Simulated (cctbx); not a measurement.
**A crystallographic session in cctbx: Zn4CrP3O13**

Library: cctbx 2025.11. The data are simulated by the first script.

## 1. Simulate the data

run.py:

```python
from cctbx import adptbx, crystal, miller, sgtbx, xray
from cctbx.array_family import flex
from iotbx.shelx import hklf
from scitbx import matrix
import scitbx.random

cs = crystal.symmetry(unit_cell=(6.983, 6.983, 16.453, 90, 90, 120), space_group_symbol='Hall: R 3 -2"')  # R3m
atoms = [  # label, site, U (iso, or U11 U22 U33 U12 U13 U23 in A^2), occupancy
    ("Zn1", (0.173, 0.827, 0.8341), (0.0144, 0.0144, 0.0136, 0.0050, -0.0004, 0.0004), 1),
    ("Zn2", (1/3, 2/3, 0.6677), (0.0183, 0.0183, 0.0121, 0.0091, 0.0000, -0.0000), 1),
    ("Cr1", (1/3, 2/3, 0.1712), (0.0132, 0.0132, 0.0167, 0.0066, 0.0000, 0.0000), 1),
    ("P1", (0.4997, 0.5003, 0.0003), (0.0213, 0.0213, 0.0221, 0.0109, 0.0000, -0.0000), 1),
    ("O1", (1/3, 2/3, 0.7909), (0.0205, 0.0205, 0.0209, 0.0102, 0.0000, 0.0000), 1),
    ("O2", (0.4719, 0.5281, 0.1026), (0.0162, 0.0162, 0.0162, 0.0093, 0.0003, -0.0003), 1),
    ("O3", (0.1999, 0.8001, 0.9791), (0.0219, 0.0219, 0.0293, 0.0080, -0.0046, 0.0046), 1),
    ("O4", (0.1908, 0.8092, 0.2271), (0.0243, 0.0243, 0.0238, 0.0147, -0.0020, 0.0020), 1),
    ("O5", (0.4682, 0.5318, 0.3543), (0.0215, 0.0215, 0.0220, 0.0119, -0.0000, 0.0000), 1),
]
xs = xray.structure(crystal_symmetry=cs)
for label, site, u, occ in atoms:
    u = adptbx.u_cif_as_u_star(cs.unit_cell(), u) if isinstance(u, tuple) else u
    xs.add_scatterer(xray.scatterer(label, site=site, u=u, occupancy=occ))
xs.set_inelastic_form_factors(0.71073, "sasaki")
xs.show_summary()
p1 = xs.expand_to_p1()
ms = miller.build_set(p1, anomalous_flag=True, d_min=0.7)
flex.set_random_seed(597520)
scitbx.random.set_random_seed(597520)
ms = ms.select(flex.random_double(ms.size()) < 0.95)
i = ms.structure_factors_from_scatterers(p1, algorithm="direct").f_calc().as_intensity_array().data()
i = i / flex.sqrt(1 + 0.3 * i / flex.max(i))  # extinction
i = i * 20000 / flex.max(i)
sig = flex.sqrt(i + flex.pow2(0.06 * i) + 4 ** 2)
noise = scitbx.random.variate(scitbx.random.normal_distribution())(i.size())
data = ms.array(data=i + sig * noise, sigmas=sig).set_observation_type_xray_intensity()
with open("data.hkl", "w") as f:
    data.export_as_shelx_hklf(f)
print("reflections written:", data.size(), " <I/sigma> = %.1f" % flex.mean(data.data() / data.sigmas()))
for h, a, b in list(data.sort("data"))[:12]:
    print("%4d%4d%4d %9.1f %7.1f" % (h + (a, b)))
```

```console
$ python run.py
```

```text
Number of scatterers: 9
At special positions: 9
Unit cell: (6.983, 6.983, 16.453, 90, 90, 120)
Space group: R 3 m :H (No. 160)
reflections written: 8036  <I/sigma> = 2.8
   0   0  -6   21424.8  1181.8
   0   0   6   21126.7  1177.2
  -2   0  -2   20595.9  1202.3
   0   2  -2   20537.0  1202.3
   4  -2   0   20415.7  1180.3
  -2   4   0   19999.0  1180.3
   2  -4   0   19464.7  1180.3
  -4   2   0   19365.9  1180.3
   2  -2  -2   19333.0  1202.3
  -2   2   2   18626.2  1208.3
   0  -2   2   18584.3  1208.3
  -2  -2   0   18524.3  1180.3
```

Run time: 0.47 s on 1 thread of Arm Neoverse N1, on a shared host, peak memory 0.07 GiB.

## 2. Refinement (right model, isotropic)

run.py:

```python
import math
from cctbx import adptbx, crystal, maptbx, sgtbx, xray
from cctbx.array_family import flex
from cctbx.xray import observations
from iotbx.shelx import hklf
from scitbx.lstbx import normal_eqns_solving
from smtbx import absolute_structure, utils
from smtbx.refinement import constraints, least_squares

cs = crystal.symmetry(unit_cell=(6.983, 6.983, 16.453, 90, 90, 120), space_group_symbol='Hall: R 3 -2"')  # R3m
atoms = [  # label, site, U (iso, or U11 U22 U33 U12 U13 U23 in A^2), occupancy
    ("Zn1", (0.1749, 0.8251, 0.8292), 0.0200, 1),
    ("Zn2", (1/3, 2/3, 0.6709), 0.0200, 1),
    ("Cr1", (1/3, 2/3, 0.1689), 0.0200, 1),
    ("P1", (0.499, 0.501, -0.0003), 0.0200, 1),
    ("O1", (1/3, 2/3, 0.7908), 0.0200, 1),
    ("O2", (0.4715, 0.5285, 0.1023), 0.0200, 1),
    ("O3", (0.2017, 0.7983, 0.9789), 0.0200, 1),
    ("O4", (0.1894, 0.8106, 0.2298), 0.0200, 1),
    ("O5", (0.4694, 0.5306, 0.3509), 0.0200, 1),
]
xs = xray.structure(crystal_symmetry=cs)
for label, site, u, occ in atoms:
    u = adptbx.u_cif_as_u_star(cs.unit_cell(), u) if isinstance(u, tuple) else u
    xs.add_scatterer(xray.scatterer(label, site=site, u=u, occupancy=occ))
xs.set_inelastic_form_factors(0.71073, "sasaki")
raw = hklf.reader(file_name="data.hkl").as_miller_arrays(crystal_symmetry=cs, anomalous=True)[0]
merged = raw.eliminate_sys_absent().merge_equivalents()
fo2 = merged.array().set_observation_type_xray_intensity()
print("Rint %.3f, %d unique reflections to %.2f A" % (merged.r_int(), fo2.size(), fo2.d_min()))
for sc in xs.scatterers():
    sc.flags.set_grad_site(True)
    sc.flags.set_grad_u_aniso(sc.flags.use_u_aniso())
    sc.flags.set_grad_u_iso(sc.flags.use_u_iso())
obs = fo2.as_xray_observations()
extra = {}
rep = constraints.reparametrisation(xs, [], utils.connectivity_table(xs), **extra)
ls = least_squares.crystallographic_ls(obs, rep, weighting_scheme=least_squares.mainstream_shelx_weighting(a=0, b=0))
print("cycle     R1     wR2    GooF  max shift (A)")
for cycle in range(8):
    ls.build_up()
    r1, wr2, goof = ls.r1_factor(cutoff_factor=2)[0], ls.wR2(), ls.goof()
    old = xs.sites_cart()
    normal_eqns_solving.levenberg_marquardt_iterations(ls, n_max_iterations=3, tau=1e-06, step_threshold=1e-7)
    big = flex.max((xs.sites_cart() - old).norms())
    print("%4d %7.4f %7.4f %7.3f %9.5f" % (cycle + 1, r1, wr2, goof, big))
    ls.build_up(objective_only=True)
    if abs(ls.wR2() - wr2) < 5e-5 and big < 5e-4:
        break
ls.build_up()
print("final R1 %.4f wR2 %.4f GooF %.3f  parameters %d  data/parameter %.1f" % (ls.r1_factor(cutoff_factor=2)[0], ls.wR2(), ls.goof(), ls.n_parameters, fo2.size() / ls.n_parameters))
cov = ls.covariance_matrix_and_annotations()
su = dict(zip(cov.annotations, (math.sqrt(max(v, 0)) for v in cov.matrix.matrix_packed_u_diagonal())))
a2 = cs.unit_cell().reciprocal_parameters()[0] ** -2
print("atom        x        y        z      Ueq    occ   su(xyz)  su(Uiso or U11)")
for sc in xs.scatterers():
    s = max(su.get(sc.label + k, 0) for k in (".x", ".y", ".z"))
    npd = "" if sc.is_positive_definite_u(cs.unit_cell()) else "  NPD"
    print("%-5s %8.5f %8.5f %8.5f %8.4f %6.3f %8.5f %7.4f%s" % ((sc.label,) + sc.site + (sc.u_iso_or_equiv(cs.unit_cell()), sc.occupancy, s, su.get(sc.label + ".uiso", su.get(sc.label + ".u11", 0) * a2), npd)))
fo = fo2.f_sq_as_f()
fc = fo.structure_factors_from_scatterers(xs, algorithm="direct").f_calc()
diff = fo.f_obs_minus_f_calc(1 / math.sqrt(ls.scale_factor()), fc).average_bijvoet_mates()
m = diff.fft_map(symmetry_flags=maptbx.use_space_group_symmetry, resolution_factor=0.25).apply_volume_scaling()
print("difference map: max %.2f min %.2f rms %.2f" % (m.statistics().max(), m.statistics().min(), m.statistics().sigma()))
peaks = m.peak_search(parameters=maptbx.peak_search_parameters(min_distance_sym_equiv=0.6, max_clusters=6)).all()
near = xs.closest_distances(peaks.sites(), distance_cutoff=4)
sps = cs.special_position_settings(min_distance_sym_equiv=0.5)
for k, (x, h) in enumerate(zip(peaks.sites(), peaks.heights())):
    ss = sps.site_symmetry(x)
    print("Q%-3d %7.4f %7.4f %7.4f %4d %7.2f  %.2f A from %s" % ((k + 1,) + tuple(t % 1 for t in ss.exact_site()) + (ss.multiplicity(), h, near.smallest_distances[k], xs.scatterers()[near.i_seqs[k]].label)))
```

```console
$ python run.py
```

```text
Rint 0.045, 577 unique reflections to 0.70 A
cycle     R1     wR2    GooF  max shift (A)
   1  0.1814  0.4629   9.006   0.07145
   2  0.0360  0.1093   2.126   0.02659
   3  0.0351  0.1063   2.068   0.00018
final R1 0.0351 wR2 0.1063 GooF 2.068  parameters 24  data/parameter 24.0
atom        x        y        z      Ueq    occ   su(xyz)  su(Uiso or U11)
Zn1    0.17304  0.82696  0.83298   0.0150  1.000  0.00006  0.0002
Zn2    0.33333  0.66667  0.66652   0.0163  1.000  0.00009  0.0003
Cr1    0.33333  0.66667  0.17048   0.0130  1.000  0.00012  0.0004
P1     0.49925  0.50075 -0.00114   0.0213  1.000  0.00027  0.0004
O1     0.33333  0.66667  0.79093   0.0186  1.000  0.00053  0.0015
O2     0.47188  0.52812  0.10200   0.0148  1.000  0.00038  0.0007
O3     0.20030  0.79970  0.97745   0.0239  1.000  0.00044  0.0009
O4     0.19057  0.80943  0.22590   0.0217  1.000  0.00044  0.0009
O5     0.46852  0.53148  0.35374   0.0198  1.000  0.00041  0.0009
difference map: max 1.10 min -2.85 rms 0.22
Q1    0.2111  0.4221  0.8307    9    1.17  0.46 A from Zn1
Q2    0.0575  0.5287  0.5051    9    0.95  0.43 A from Zn1
Q3    0.0379  0.0757  0.9989    9    0.93  0.46 A from Zn2
Q4    0.1798  0.3596  0.6649    9    0.71  0.65 A from O5
Q5    0.1764  0.3527  0.0014    9    0.70  0.49 A from O3
Q6    0.0000  0.0000  0.4749    3    0.66  0.48 A from Cr1
```

Time: 0.65 s.

## 3. Refinement (right model, anisotropic)

run.py, as its changes from the last script of this kind:

```diff
@@ -12,9 +12,9 @@
-    ("Zn1", (0.1749, 0.8251, 0.8292), 0.0200, 1),
-    ("Zn2", (1/3, 2/3, 0.6709), 0.0200, 1),
-    ("Cr1", (1/3, 2/3, 0.1689), 0.0200, 1),
-    ("P1", (0.499, 0.501, -0.0003), 0.0200, 1),
-    ("O1", (1/3, 2/3, 0.7908), 0.0200, 1),
-    ("O2", (0.4715, 0.5285, 0.1023), 0.0200, 1),
-    ("O3", (0.2017, 0.7983, 0.9789), 0.0200, 1),
-    ("O4", (0.1894, 0.8106, 0.2298), 0.0200, 1),
-    ("O5", (0.4694, 0.5306, 0.3509), 0.0200, 1),
+    ("Zn1", (0.17304, 0.82696, 0.83298), 0.0150, 1),
+    ("Zn2", (1/3, 2/3, 0.66652), 0.0163, 1),
+    ("Cr1", (1/3, 2/3, 0.17048), 0.0130, 1),
+    ("P1", (0.49925, 0.50075, -0.00114), 0.0213, 1),
+    ("O1", (1/3, 2/3, 0.79093), 0.0186, 1),
+    ("O2", (0.47188, 0.52812, 0.102), 0.0148, 1),
+    ("O3", (0.2003, 0.7997, 0.97745), 0.0239, 1),
+    ("O4", (0.19057, 0.80943, 0.2259), 0.0217, 1),
+    ("O5", (0.46852, 0.53148, 0.35374), 0.0198, 1),
@@ -26,0 +27 @@
+xs.convert_to_anisotropic()
@@ -59,0 +61,4 @@
+fc = fo2.structure_factors_from_scatterers(xs, algorithm="direct").f_calc()
+absolute_structure.flack_analysis(xs, fo2.as_xray_observations()).show()
+h = absolute_structure.hooft_analysis(fo2, fc, scale_factor=ls.scale_factor())
+print("Hooft y: %.3f(%.0f)  Bijvoet pairs: %d" % (h.hooft_y, 1000 * h.sigma_y, h.n_bijvoet_pairs))
```

```console
$ python run.py
```

```text
Rint 0.045, 577 unique reflections to 0.70 A
cycle     R1     wR2    GooF  max shift (A)
   1  0.0351  0.1063   2.108   0.01954
   2  0.0206  0.0482   0.955   0.00006
final R1 0.0206 wR2 0.0482 GooF 0.955  parameters 45  data/parameter 12.8
atom        x        y        z      Ueq    occ   su(xyz)  su(Uiso or U11)
Zn1    0.17305  0.82695  0.83308   0.0147  1.000  0.00004  0.0001
Zn2    0.33333  0.66667  0.66664   0.0158  1.000  0.00006  0.0002
Cr1    0.33333  0.66667  0.17020   0.0140  1.000  0.00011  0.0002
P1     0.49966  0.50034 -0.00109   0.0215  1.000  0.00030  0.0003
O1     0.33333  0.66667  0.78974   0.0186  1.000  0.00033  0.0011
O2     0.47173  0.52827  0.10177   0.0150  1.000  0.00027  0.0007
O3     0.19977  0.80023  0.97806   0.0249  1.000  0.00029  0.0008
O4     0.19075  0.80925  0.22625   0.0223  1.000  0.00029  0.0009
O5     0.46802  0.53198  0.35338   0.0204  1.000  0.00027  0.0008
Flack x: 0.015(12)
Hooft y: 0.014(15)  Bijvoet pairs: 286
difference map: max 0.29 min -0.78 rms 0.15
Q1    0.2165  0.1082  0.5048    9    0.30  0.99 A from O4
Q2    0.1036  0.0518  0.1626    9    0.30  0.90 A from O1
Q3    0.0820  0.5410  0.3045    9    0.29  0.81 A from O5
Q4    0.1177  0.4003  0.4932   18    0.28  1.34 A from O2
Q5    0.0484  0.2675  0.1807   18    0.27  1.18 A from O4
Q6    0.2360  0.1180  0.9960    9    0.26  1.05 A from O5
```

Time: 0.63 s.

## 4. Refinement

run.py, as its changes from the last script of this kind:

```diff
@@ -26 +26 @@
-xs.set_inelastic_form_factors(0.71073, "sasaki")
+xs.set_inelastic_form_factors(1.54184, "sasaki")
@@ -41 +41 @@
-for cycle in range(8):
+for cycle in range(12):
@@ -61,4 +60,0 @@
-fc = fo2.structure_factors_from_scatterers(xs, algorithm="direct").f_calc()
-absolute_structure.flack_analysis(xs, fo2.as_xray_observations()).show()
-h = absolute_structure.hooft_analysis(fo2, fc, scale_factor=ls.scale_factor())
-print("Hooft y: %.3f(%.0f)  Bijvoet pairs: %d" % (h.hooft_y, 1000 * h.sigma_y, h.n_bijvoet_pairs))
```

```console
$ python run.py
```

```text
Rint 0.045, 577 unique reflections to 0.70 A
cycle     R1     wR2    GooF  max shift (A)
   1  0.0895  0.2674   5.305   0.07351
   2  0.0511  0.1593   3.160   0.00192
   3  0.0509  0.1592   3.159   0.00011
final R1 0.0509 wR2 0.1592 GooF 3.159  parameters 45  data/parameter 12.8
atom        x        y        z      Ueq    occ   su(xyz)  su(Uiso or U11)
Zn1    0.17203  0.82797  0.83351   0.0118  1.000  0.00012  0.0005
Zn2    0.33333  0.66667  0.66748   0.0121  1.000  0.00019  0.0006
Cr1    0.33333  0.66667  0.16800   0.0210  1.000  0.00032  0.0009
P1     0.50190  0.49810 -0.00511   0.0233  1.000  0.00047  0.0011
O1     0.33333  0.66667  0.79328   0.0231  1.000  0.00092  0.0035
O2     0.47177  0.52823  0.10434   0.0214  1.000  0.00072  0.0026
O3     0.19929  0.80071  0.98164   0.0310  1.000  0.00082  0.0028
O4     0.19042  0.80958  0.22895   0.0254  1.000  0.00078  0.0029
O5     0.46798  0.53202  0.35711   0.0265  1.000  0.00073  0.0031
difference map: max 0.68 min -1.77 rms 0.24
Q1    0.0000  0.0000  0.1779    3    0.68  0.84 A from O1
Q2    0.0000  0.0000  0.4282    3    0.62  1.20 A from Cr1
Q3    0.0000  0.0000  0.3607    3    0.59  1.79 A from O3
Q4    0.0264  0.3144  0.9083   18    0.43  1.47 A from O4
Q5    0.0642  0.5321  0.7970    9    0.42  1.63 A from O1
Q6    0.0476  0.0951  0.6804    9    0.42  1.07 A from O5
```

Time: 0.65 s.

This run holds a fault made on purpose: dispersion terms of the wrong wavelength.

## 5. Refinement

run.py, as its changes from the last script of this kind:

```diff
@@ -20,0 +21 @@
+    ("O6", (0.035, 0.067, 0.036), 0.0300, 1),
@@ -26,2 +27 @@
-xs.set_inelastic_form_factors(1.54184, "sasaki")
-xs.convert_to_anisotropic()
+xs.set_inelastic_form_factors(0.71073, "sasaki")
```

```console
$ python run.py
```

```text
Rint 0.045, 577 unique reflections to 0.70 A
cycle     R1     wR2    GooF  max shift (A)
   1  0.1686  0.4626   9.026   0.61857
   2  0.0583  0.1887   3.682   0.95818
   3  0.0377  0.1216   2.374   0.44550
   4  0.0372  0.1159   2.262   0.28994
   5  0.0374  0.1134   2.212   0.20532
   6  0.0373  0.1120   2.186   0.11792
   7  0.0371  0.1114   2.173   0.05498
   8  0.0370  0.1110   2.166   0.02185
   9  0.0369  0.1107   2.161   0.00612
  10  0.0368  0.1105   2.157   0.00124
  11  0.0368  0.1104   2.153   0.00463
  12  0.0367  0.1102   2.150   0.00616
final R1 0.0367 wR2 0.1100 GooF 2.147  parameters 27  data/parameter 21.4
atom        x        y        z      Ueq    occ   su(xyz)  su(Uiso or U11)
Zn1    0.17303  0.82697  0.83205   0.0149  1.000  0.00012  0.0002
Zn2    0.33333  0.66667  0.66552   0.0160  1.000  0.00014  0.0003
Cr1    0.33333  0.66667  0.16957   0.0128  1.000  0.00016  0.0004
P1     0.49929  0.50071 -0.00218   0.0210  1.000  0.00030  0.0004
O1     0.33333  0.66667  0.78991   0.0183  1.000  0.00055  0.0015
O2     0.47194  0.52806  0.10117   0.0146  1.000  0.00040  0.0008
O3     0.20005  0.79995  0.97639   0.0239  1.000  0.00047  0.0010
O4     0.19079  0.80921  0.22510   0.0214  1.000  0.00046  0.0010
O5     0.46825  0.53175  0.35270   0.0195  1.000  0.00042  0.0009
O6     0.20628  0.41256  0.07968   0.7067  1.000  0.01954  0.1084
difference map: max 1.14 min -2.66 rms 0.21
Q1    0.2095  0.4191  0.8295    9    1.24  0.44 A from Zn1
Q2    0.0353  0.0706  0.9983    9    1.17  0.43 A from Zn2
Q3    0.0539  0.5269  0.5049    9    1.08  0.42 A from Zn1
Q4    0.0000  0.0000  0.4749    3    0.90  0.46 A from Cr1
Q5    0.1793  0.3587  0.6645    9    0.78  0.64 A from O5
Q6    0.1762  0.3525  0.9995    9    0.73  0.48 A from O3
```

Time: 1.1 s.

This run holds a fault made on purpose: spurious atom: O6.

## 6. Refinement

run.py, as its changes from the last script of this kind:

```diff
@@ -13,2 +13,2 @@
-    ("Zn2", (1/3, 2/3, 0.66652), 0.0163, 1),
-    ("Cr1", (1/3, 2/3, 0.17048), 0.0130, 1),
+    ("Cr1", (1/3, 2/3, 0.66652), 0.0163, 1),
+    ("Zn2", (1/3, 2/3, 0.17048), 0.0130, 1),
@@ -21 +20,0 @@
-    ("O6", (0.035, 0.067, 0.036), 0.0300, 1),
@@ -27,0 +27 @@
+xs.convert_to_anisotropic()
```

```console
$ python run.py
```

```text
Rint 0.045, 577 unique reflections to 0.70 A
cycle     R1     wR2    GooF  max shift (A)
   1  0.1796  0.4613   9.151   0.04654
   2  0.0796  0.2589   5.136   0.03358
   3  0.0793  0.2581   5.121   0.02655
   4  0.0793  0.2573   5.105   0.02354
   5  0.0791  0.2558   5.074   0.00736
   6  0.0795  0.2554   5.068   0.00096
   7  0.0795  0.2554   5.067   0.00018
final R1 0.0795 wR2 0.2554 GooF 5.067  parameters 45  data/parameter 12.8
atom        x        y        z      Ueq    occ   su(xyz)  su(Uiso or U11)
Zn1    0.17317  0.82683  0.83204   0.0184  1.000  0.00016  0.0008
Cr1    0.33333  0.66667  0.66672   0.0047  1.000  0.00023  0.0010
Zn2    0.33333  0.66667  0.17145   0.0257  1.000  0.00022  0.0014
P1     0.49989  0.50011  0.00675   0.0134  1.000  0.00039  0.0016
O1     0.33333  0.66667  0.78406   0.0163  1.000  0.00134  0.0057
O2     0.47021  0.52979  0.09561   0.0136  1.000  0.00100  0.0031
O3     0.19842  0.80158  0.97188   0.0260  1.000  0.00117  0.0049
O4     0.18729  0.81271  0.22112   0.0209  1.000  0.00113  0.0045
O5     0.46684  0.53316  0.34732   0.0179  1.000  0.00102  0.0039
difference map: max 5.33 min -5.13 rms 0.49
Q1    0.0000  0.0000  0.0037    3    5.40  0.06 A from Cr1
Q2    0.9940  0.4970  0.4991    9    2.17  0.04 A from Zn1
Q3    0.2029  0.4058  0.9391    9    1.16  0.54 A from O3
Q4    0.1064  0.3926  0.1894   18    1.14  0.82 A from O4
Q5    0.2007  0.4014  0.1912    9    1.09  0.52 A from O4
Q6    0.0877  0.1754  0.4800    9    1.08  1.03 A from O2
```

It took 0.85 s on 1 thread of Arm Neoverse N1 (shared host), peak memory 0.09 GiB.

This run holds a fault made on purpose: elements exchanged: Zn2 is Cr and Cr1 is Zn.

[Logs are printed without paths, hosts, clocks, repeated set-up lines and the standing remarks that a program may print on its own settings, such as how far it seeks lower states.]
